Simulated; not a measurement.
## From PBE to G0W0: GaS/GaS (GaSe type bilayer)

How far does one-shot GW move the PBE gap of GaS/GaS (GaSe type bilayer)?

Method: PBE, then G0W0 on it, plane waves, PAW.

**1. Set-up**

The cell holds 8 atoms: 4 Ga and 4 S. Cell: a = 3.591 Å, b = 3.591 Å, c = 49.100 Å, α = 90.0°, β = 90.0°, γ = 120.0°. Regions: layer 1 (GaS), 4 atoms (2 Ga and 2 S); layer 2 (GaS), 4 atoms (2 Ga and 2 S). Vacuum lies along c.

The structure was relaxed with PBE-D3(BJ). The runs that relaxed it are not among those shown. The Coulomb interaction is cut off across the vacuum.

**2. The PBE band structure**

The cheap functional maps the bands first; the places of the edges decide which points the dearer methods must see.

This step: DFT, PBE, plane waves, PAW; PAW set soft_1.

The input, input.yaml:

```yaml
crystal:
  lattice:
    - [3.5909812061, 0.0, 0.0]
    - [-1.795490603, 3.109880949, 0.0]
    - [0.0, 0.0, 49.1]
  atoms:
    - { symbol: Ga, position: [0.3333333333, 0.6666666667, 0.4404064274] }
    - { symbol: Ga, position: [0.3333333333, 0.6666666667, 0.3905247651] }
    - { symbol: S, position: [0.6666666667, 0.3333333333, 0.4626274404] }
    - { symbol: S, position: [0.6666666667, 0.3333333333, 0.3682742222] }
    - { symbol: Ga, position: [0.0, 0.0, 0.6094752349] }
    - { symbol: Ga, position: [0.0, 0.0, 0.5595935726] }
    - { symbol: S, position: [0.6666666667, 0.3333333333, 0.6317257778] }
    - { symbol: S, position: [0.6666666667, 0.3333333333, 0.5373725596] }
  periodic: [true, true, false]
kpoints:
  mp_grid: { grid: [6, 6, 1] }
  band_path:
    path:
      - [0, 0, 0]
      - [0.5, 0, 0]
      - [0.3333333333333, 0.3333333333333, 0]
      - [0, 0, 0]
    npoints: 10
hamiltonian:
  xc: pbe
  pseudopotentials: { kind: paw, paw: { folder: soft_1 } }
scf:
  occupations: { method: fermi_dirac, width: 0.02 }
  n_extra_bands: 6
output:
  eigenvalues: true
  write_density: true
  write_potential: true
  elf: true
  volumetric_format: npy
```

Started as:

```
$ dft run input.yaml --threads 4 --pin off --max-ram 17510MiB --backend cpu --events-out ev --progress --plain --runs-dir out
```

Numbers of over 12 decimals in the logs are rounded to 6 here.

Output:

```text
scf.n_extra_bands = 6 over 38 filled bands (N_el = 76.0): the run solves 44 bands
Engine: dft, aarch64-unknown-linux-gnu
Pseudopotentials: kind: paw
Pseudopotential: Ga, paw, valence charge 13, recommended cutoff 420 eV (normal), soft_1/Ga.paw
Pseudopotential: S, paw, valence charge 6, recommended cutoff 420 eV (normal), soft_1/S.paw
Functional definition: PBE
  parameter kappa = 0.804
  parameter beta = 0.066725
  exchange = pbe_x(kappa = kappa, mu = beta*pi^2/3)
  correlation = pbe_c(beta = beta)
Crystal: 8 atoms, lattice volume = 548.325 Å³
Basis set: ecut = 420 eV, 10533 PW (Γ)
Bands: 44, of which v1, the nominal top of the filled ones, is band 38 counted from 1 (37 counted from 0)
Symmetry: 12 space group operations
Space group: P-3m1 (ITA 164), of the structure as read, at distance tolerance 8.2e-5 Å
k-points: 7 of 36
Non-local potential: Ga, projectors of the file, l = 0: 2, l = 1: 2, l = 2: 3, l = 3: 1
Non-local potential: S, projectors of the file, l = 0: 2, l = 1: 2, l = 2: 1
PAW form: soft (Blöchl's): semilocal exchange-correlation on the pseudo side does not see the compensation charge
PAW one-centre angular grid: Ga, 590 points (default); XC on 64 Gauss nodes
PAW one-centre angular grid: S, 110 points (default); XC on 64 Gauss nodes
Initial density: superposition of atomic densities (neutral atoms: chi_scale 0, normalization atom)
Initial wavefunctions: pseudopotential atomic-orbital guess
Functional: x = pbe(κ = 0.804, μ = 0.219515), c = pbe(β = 0.066725)
SCF iter   1: F=—  HF=-18746.431055 eV  |F-HF|=—  |Δ(HF+E_count)|=         —  Δρ=2.46e-2  dr2=3.80e0  ethr=3.10e-3  ⟨swp⟩=12.4  Hψ=1845  notcnv=0
preconditioner: auto → Resta (q_TF=auto, 1.963 Å⁻¹)  ε∞=2.1  [insulator: Δε(μ)=2.436 eV  Ē_g=13.327 eV  σ=0.020 eV  W_gap=1.00  n_scr=30 (ndim 8)  ℏωp=13.8 eV  f_vac=0.661  D(μ)=0.00/eV (n_scr^D=0)  ε∞_Penn≈2.1  vacuum switching on, ρ_ref=1.3e-2 e/Å³]
SCF iter   2: F=—  HF=-18745.609146 eV  |F-HF|=—  |Δ(HF+E_count)|=   8.22e-1  Δρ=1.30e-2  dr2=7.34e-1  ethr=3.10e-3  ⟨swp⟩=5.0  Hψ=810  notcnv=0  defer=14
SCF iter   3: F=—  HF=-18745.557940 eV  |F-HF|=—  |Δ(HF+E_count)|=   5.12e-2  Δρ=5.63e-3  dr2=1.67e-1  ethr=9.66e-4  ⟨swp⟩=4.3  Hψ=666  notcnv=0  defer=14
SCF iter   4: F=—  HF=-18745.546394 eV  |F-HF|=—  |Δ(HF+E_count)|=   1.15e-2  Δρ=1.57e-3  dr2=9.40e-3  ethr=2.20e-4  ⟨swp⟩=3.7  Hψ=732  notcnv=0  defer=14
SCF iter   5: F=—  HF=-18745.547026 eV  |F-HF|=—  |Δ(HF+E_count)|=   6.33e-4  Δρ=3.40e-4  dr2=5.77e-4  ethr=1.24e-5  ⟨swp⟩=2.6  Hψ=665  notcnv=0  defer=14
SCF iter   6: F=—  HF=-18745.546869 eV  |F-HF|=—  |Δ(HF+E_count)|=   1.57e-4  Δρ=1.50e-4  dr2=2.43e-4  ethr=7.59e-7  ⟨swp⟩=3.0  Hψ=759  notcnv=0  defer=14
SCF iter   7: F=—  HF=-18745.546983 eV  |F-HF|=—  |Δ(HF+E_count)|=   1.14e-4  Δρ=9.29e-5  dr2=3.33e-4  ethr=3.20e-7  ⟨swp⟩=3.1  Hψ=618  notcnv=0  defer=14
SCF iter   8: F=—  HF=-18745.546956 eV  |F-HF|=—  |Δ(HF+E_count)|=   2.71e-5  Δρ=2.52e-5  dr2=1.16e-5  ethr=3.20e-7  ⟨swp⟩=2.7  Hψ=408  notcnv=0  defer=14
SCF iter   9: F=—  HF=-18745.546978 eV  |F-HF|=—  |Δ(HF+E_count)|=   2.22e-5  Δρ=1.47e-5  dr2=1.14e-6  ethr=1.53e-8  ⟨swp⟩=3.3  Hψ=703  notcnv=0  defer=14
SCF iter  10: F=-18745.546978 eV  HF=-18745.546978 eV  |F-HF|=3.20e-8  |Δ(HF+E_count)|=   2.34e-7  Δρ=2.58e-6  dr2=4.60e-8  ethr=1.32e-10  ⟨swp⟩=14.6  Hψ=1739  notcnv=0
SCF 1 converged in 10 iterations: F = -18745.546978 eV  dr2 = 4.60e-8
  greatest PAW one-centre occupation: 0.995 electrons in one spin orbital (limit 2), on the Ga atom at site 4 (counted from 0), in its partial waves of l = 2
NSCF: frozen V_eff on 31 k-points
WARN: The output density's exchange-correlation potential varies sharply where the density is thin. Do not read a vacuum level from v_tot or v_xc, or from such a field of the output density. On a cell that repeats whose density bears no net charge and no dipole along the vacuum's axis use v_es (v_loc + v_h of the components); under efield.dipole_correction with no amplitude use v_es + v_field, which holds any externa [...]
SCF converged after 10 iterations
Free energy (F): -18745.546978 eV
Harris-Foulkes:  -18745.546978 eV  (|F-HF|=3.20e-8)
Internal energy: -18745.546978 eV  (E = F + TS)
E sigma→0 (E₀):  -18745.546978 eV
Fermi energy:    -4.925232 eV
--- Per-component energies (eV) ---
  E_band       = -1218.481763
  E_kinetic    = 867.667016
  E_local      = -340609.096377  (includes V_loc(G=0)·N_el)
  E_nonlocal   = -233.469855
  E_hartree    = 170488.055197
  E_xc         = -607.491139
  E_vxc        = -552.668788  (∫ρ·V_xc dr)
  E_paw        = -10400.442747  (= ΣΔE_a)
  E_vpaw       = -1667.039860  (= ΣTr[D̂ρ^β])
  E_aug_tail   = -0.000837  (compensation charges beyond the density's cutoff)
  E_ewald      = 161749.231766
  E_smearing   = -0.000000  (= −TS)
  E_closure    = 0.000000  (closes the sum)
  Σ components = -18745.546978   (vs F -18745.546978, Δ=0.00e0)
--- Band table (eV; the first three rows and the last of 7) ---
  k-point 0: bands = [... 34 lower, -6.9800, -6.9800, -6.6123, -6.1023, -3.7567, -3.5081, -2.6287, -2.5739, ... 2 higher]
  k-point 1: bands = [... 34 lower, -7.3542, -7.3308, -6.4560, -6.0510, -2.7803, -2.6332, -2.3795, -2.3202, ... 2 higher]
  k-point 2: bands = [... 34 lower, -7.9339, -7.9083, -6.8035, -6.5836, -3.5808, -3.4279, -3.0471, -3.0212, ... 2 higher]
  k-point 6: bands = [... 34 lower, -7.9621, -7.6260, -7.6260, -7.6225, -3.5347, -3.5347, -2.3816, -2.3816, ... 2 higher]
```

It took 18 s on 4 threads of Arm Neoverse N1, shared host; peak memory 1 GiB.

Numbers from this step:

* filled bands: 38
* gap: 2.227 eV
* valence top at: k = (0.067, 0.067, 0.000)
* conduction bottom at: M
* least direct gap: 2.346 eV
* cell height: 49.10 Å
* thickness between outer atoms: 12.94 Å
* ionisation potential (top face): 6.040 eV
* electron affinity (top face): 3.813 eV

The gap is indirect, with the least direct gap 0.12 eV higher.

The electronic bands at the labelled points (eV, zero at the top of the highest nominally filled band):

```tsv
point	band 35	band 36	band 37	band 38	band 39	band 40	band 41	band 42
Γ	-0.94	-0.94	-0.57	-0.06	2.28	2.53	3.41	3.47
halfway	-1.62	-1.60	-0.48	-0.16	2.93	3.05	3.31	3.38
M	-2.12	-1.90	-1.45	-1.38	2.23	2.36	2.53	2.61
halfway	-2.05	-1.73	-1.43	-1.39	2.72	2.78	3.19	3.37
K	-1.92	-1.59	-1.59	-1.58	2.50	2.50	3.66	3.66
halfway	-2.19	-2.18	-0.52	-0.24	3.49	3.56	3.73	3.83
Γ	-0.94	-0.94	-0.57	-0.06	2.28	2.53	3.41	3.47
```

ELF in the ca plane at fractional y = 0.333, with atoms of S within 0.2 Å of it. It is the smooth field of the valence electrons, not physical close to the nuclei.

Ten even steps from '0' (0.00) to '9' (0.93), each cell a mean:
```
00000000000000024688888632111247888873015888
00000000000000247999668741000268857995028996
00000000000001258997106752000367302996028970
00000000000000257998327751000268514996028982
00000000000000136899888741001258888984017998
00000000000000012467776432222235777752003677
00000000000000000012232223454222332100000122
00000000000000000000122223554222211000000001
00000000000000001234554322343223555420001345
```
Columns run along c (16.0 Å, from fractional 0.22 to 0.54 of the cell), rows up along a (3.6 Å). Atoms in or near the plane, at fractional coordinates: S at (0.46, 0.67), S at (0.37, 0.67), S at (0.54, 0.67).

Valence density in the ca plane at fractional y = 0.333, with atoms of S within 0.2 Å of it. It is the smooth field of the valence electrons, not physical close to the nuclei.

Ten even steps from '0' (0.0 e/Å³) to '9' (1.1 e/Å³), each cell a mean:
```
00000000000000000013564210000113565310000246
00000000000000000148998410000125999730001489
00000000000000000269449520000127827941002793
00000000000000000159779520000126968841002696
00000000000000000126886310000124798520001368
00000000000000000012333211000112333100000123
00000000000000000000111211111122111000000001
00000000000000000000011221111122110000000000
00000000000000000001122211001112221000000011
```
Columns run along c (16.0 Å, from fractional 0.22 to 0.54 of the cell), rows up along a (3.6 Å). Atoms in or near the plane, at fractional coordinates: S at (0.46, 0.67), S at (0.37, 0.67), S at (0.54, 0.67).

**3. G0W0 on the 6×6×1 mesh**

G0W0 replaces the xc potential by the self-energy, built once from these orbitals. Only a window of levels is corrected, while the sums run over the empty bands that the input names. This step takes PAW set soft_1 files.

This step: G0W0 on PBE, plane waves, PAW; PAW set soft_1.

input.yaml, the sections that differ from step 2:

```yaml
kpoints:
  mp_grid: { grid: [6, 6, 1] }
scf:
  occupations: { method: fixed }
  convergence: { dr2_threshold: 1.0e-10 }
gw:
  n_empty_bands: 507
  ecut_chi: 55.0
  qp_bands: [v2, c2]
  qp_kpoints: band_edges
  screening: { model: contour_deformation }
# crystal, hamiltonian: as in step 2
# output: removed
```

Output:

```text
[...]
Crystal: 8 atoms, lattice volume = 548.325 Å³
Basis set: ecut = 420 eV, 10533 PW (Γ)
Bands: 46, of which v1, the nominal top of the filled ones, is band 38 counted from 1 (37 counted from 0)
Symmetry: 12 space group operations
[...]
k-points: 7 of 36
[...]
SCF iter   1: F=—  HF=-18746.427304 eV  |F-HF|=—  |Δ(HF+E_count)|=         —  Δρ=2.46e-2  dr2=3.79e0  ethr=3.10e-3  ⟨swp⟩=7.0  Hψ=1479  notcnv=0  defer=39
[...]
SCF iter  13: F=-18745.546978 eV  HF=-18745.546978 eV  |F-HF|=1.82e-10  |Δ(HF+E_count)|=  1.96e-10  Δρ=5.41e-8  dr2=1.82e-11  ethr=1.00e-12  ⟨swp⟩=3.6  Hψ=967  notcnv=0
SCF 1 converged in 13 iterations: F = -18745.546978 eV  dr2 = 1.82e-11
[...]
NSCF: frozen V_eff on 7 k-points
G₀W₀ screening: q 1/7
[... further progress lines ...]
SCF converged after 13 iterations
Free energy (F): -18745.546978 eV
[...]
Internal energy: -18745.546978 eV  (E = F + TS)
E sigma→0 (E₀):  -18745.546978 eV
Fermi energy:    -6.051063 eV
[...]
--- Band table (eV; the first three rows and the last of 7) ---
  k-point 0: bands = [... 34 lower, -6.9800, -6.9800, -6.6124, -6.1024, -3.7568, -3.5081, -2.6288, -2.5740, ... 4 higher]
  k-point 1: bands = [... 34 lower, -7.3543, -7.3309, -6.4560, -6.0511, -2.7803, -2.6332, -2.3795, -2.3203, ... 4 higher]
  k-point 2: bands = [... 34 lower, -7.9339, -7.9083, -6.8035, -6.5836, -3.5809, -3.4279, -3.0471, -3.0213, ... 4 higher]
  k-point 6: bands = [... 34 lower, -7.9622, -7.6261, -7.6261, -7.6225, -3.5347, -3.5347, -2.3817, -2.3817, ... 4 higher]
  ° read free of the cell's end (the report's vacuum.weakly_bound_levels)
--- G₀W₀: contour deformation, 6 samples at zero and on the imaginary axis and 2 off it, 36 q-points, 507 empty bands' worth ---
  eigenvalues of the whole cell's RPA ε∞ on this k-mesh (on a slab, of 1 + 4πα/V) = 1.2522, 2.8613, 2.8613; static W/v taken at q = 0 is 0.477820
  bands read: the sum over 545 bands ends inside a degenerate multiplet in 1 slot, whose members it reads at an even weight; the widest, k=0: bands 545 to 546 (counted from 1) at 1/2 each
  gw.qp_kpoints: band_edges: 7 of 7 stored k-points solved, in 2 passes; an edge of the gap read off the rows below is read off those points alone
    ik  band        ε_KS         Σx   Σc(E_QP)       V_xc       Z   E_QP_lin       E_QP  E_QP is
     0    37     -6.6124   -16.1984     1.7943   -13.7646  0.7606    -7.2590    -7.2518  root
     0    38     -6.1024   -16.7661     1.6511   -14.6000  0.7642    -6.6213    -6.6175  root
     0    39     -3.7568   -10.0703    -3.3682   -14.3010  0.7889    -2.8845    -2.8943  root
     0    40     -3.5081   -10.3371    -3.4518   -14.7290  0.7841    -2.5554    -2.5681  root
     1    37     -6.4560   -16.4717     1.7800   -14.0886  0.7621    -7.0651    -7.0591  root
     1    38     -6.0511   -16.9968     1.6846   -14.8005  0.7645    -6.5665    -6.5627  root
     1    39     -2.7803   -10.4794    -3.5696   -15.0387  0.7769    -1.7745    -1.7906  root
     1    40     -2.6332   -10.5174    -3.6346   -15.1821  0.7743    -1.5845    -1.6032  root
     2    37     -6.8035   -16.6359     1.8236   -14.2214  0.7599    -7.4005    -7.3945  root
     2    38     -6.5836   -16.7873     1.7388   -14.5042  0.7624    -7.1326    -7.1279  root
     2    39     -3.5809    -7.5905    -3.3743   -11.5052  0.7918    -3.0364    -3.0404  root
     2    40     -3.4279    -7.9009    -3.3941   -11.8820  0.7883    -2.8360    -2.8410  root
     3    37     -7.4867   -16.0484     1.8902   -13.5096  0.7566    -8.1437    -8.1352  root
     3    38     -7.4225   -16.0199     1.8730   -13.5131  0.7576    -8.0643    -8.0564  root
     3    39     -3.8132    -8.2058    -3.2507   -11.9603  0.7900    -3.3061    -3.3094  root
     3    40     -3.6768    -8.5541    -3.2505   -12.3801  0.7868    -3.0968    -3.1014  root
     4    37     -6.5565   -16.7573     1.8034   -14.3749  0.7613    -7.1411    -7.1356  root
     4    38     -6.2774   -17.0935     1.7350   -14.8388  0.7634    -6.8012    -6.7971  root
     4    39     -2.5508    -8.1288    -3.5386   -12.3116  0.7805    -1.8994    -1.9065  root
     4    40     -2.4848    -8.2788    -3.5725   -12.5201  0.7780    -1.8080    -1.8160  root
     5    37     -7.2339   -16.3488     1.8664   -13.8615  0.7587    -7.8619    -7.8548  root
     5    38     -7.1057   -16.5003     1.8466   -14.0594  0.7599    -7.7062    -7.7000  root
     5    39     -3.2051    -8.1899    -3.2980   -11.9967  0.7836    -2.6925    -2.6963  root
     5    40     -3.1361    -8.3395    -3.2943   -12.1587  0.7822    -2.6071    -2.6112  root
     6    37     -7.6261   -15.8814     1.7959   -13.4343  0.7626    -8.2851    -8.2773  root
     6    38     -7.6225   -18.1349     2.6462   -14.9204  0.7369    -8.1984    -8.1909  root
     6    39     -3.5347    -7.3592    -3.2510   -11.0448  0.7883    -3.0974    -3.1001  root
     6    40     -3.5347    -7.3592    -3.2510   -11.0448  0.7883    -3.0974    -3.1001  root
```

Wall time 12 min (4 threads); peak memory 4.4 GiB.

This step gave:

| Quantity | Value |
| --- | --- |
| bands summed | 545 |
| plane waves in the screening matrix | 503 |
| q-points in the mesh | 36 |
| G0W0 gap on the mesh | 3.253 eV |
| k of the valence top | 0, 0.1667, 0 |
| k of the conduction bottom | 0, -0.5, 0 |
| starting gap on the mesh | 2.238 eV |
| Z at the valence top | 0.7645 |
| Z at the conduction bottom | 0.7900 |
| least direct G0W0 gap on the computed points | 3.723 eV |

The gap on the mesh goes from 2.24 eV to 3.25 eV, a correction of +1.02 eV. Between the two edge states, bare exchange in place of the xc potential would open the gap by 5.95 eV, and correlation takes back 4.94 eV.

Limits: finite bands, cutoff and mesh; coarse mesh for a sheet; no spin-orbit coupling. v1 is the top filled band, c1 the lowest empty one. The levels before and after the correction (eV, zero at the valence-band top of each column):

```tsv
	conduction bottom	valence top
Kohn-Sham	2.24	0.00
G0W0	3.25	0.00
```

```tsv
	level	occupation	energy (eV)
Kohn-Sham	(0 0.167 0) v2	2	-0.405
Kohn-Sham	(0 0.167 0) v1	2	0.000
Kohn-Sham	(0 0.167 0) c1	0	3.271
Kohn-Sham	(0 0.167 0) c2	0	3.418
Kohn-Sham	(0 -0.5 0) v2	2	-1.436
Kohn-Sham	(0 -0.5 0) v1	2	-1.371
Kohn-Sham	(0 -0.5 0) c1	0	2.238
Kohn-Sham	(0 -0.5 0) c2	0	2.374
G0W0	(0 0.167 0) v2	2	-0.496
G0W0	(0 0.167 0) v1	2	0.000
G0W0	(0 0.167 0) c1	0	4.772
G0W0	(0 0.167 0) c2	0	4.959
G0W0	(0 -0.5 0) v2	2	-1.572
G0W0	(0 -0.5 0) v1	2	-1.494
G0W0	(0 -0.5 0) c1	0	3.253
G0W0	(0 -0.5 0) c2	0	3.461
```

(Part 1 of 2 ends here.)

[Paths, hosts, dates, memory and timing lines, banners, echoed tables and standing remarks are left out of the program output.]

[Logs are printed without paths, hosts, clocks, repeated set-up lines and the standing remarks that a program may print on its own settings, such as how far it seeks lower states.]

[Runs of the session that timed out or met a known fault of the program may be left out.]

[Cells called generated may have been cut or substituted from an entry of the Crystallography Open Database or the Materials Project.]

[Hosts, paths, dates, database ids (printed as entryN), source tags and the programs' standing remarks are cut or masked in the printed files.]
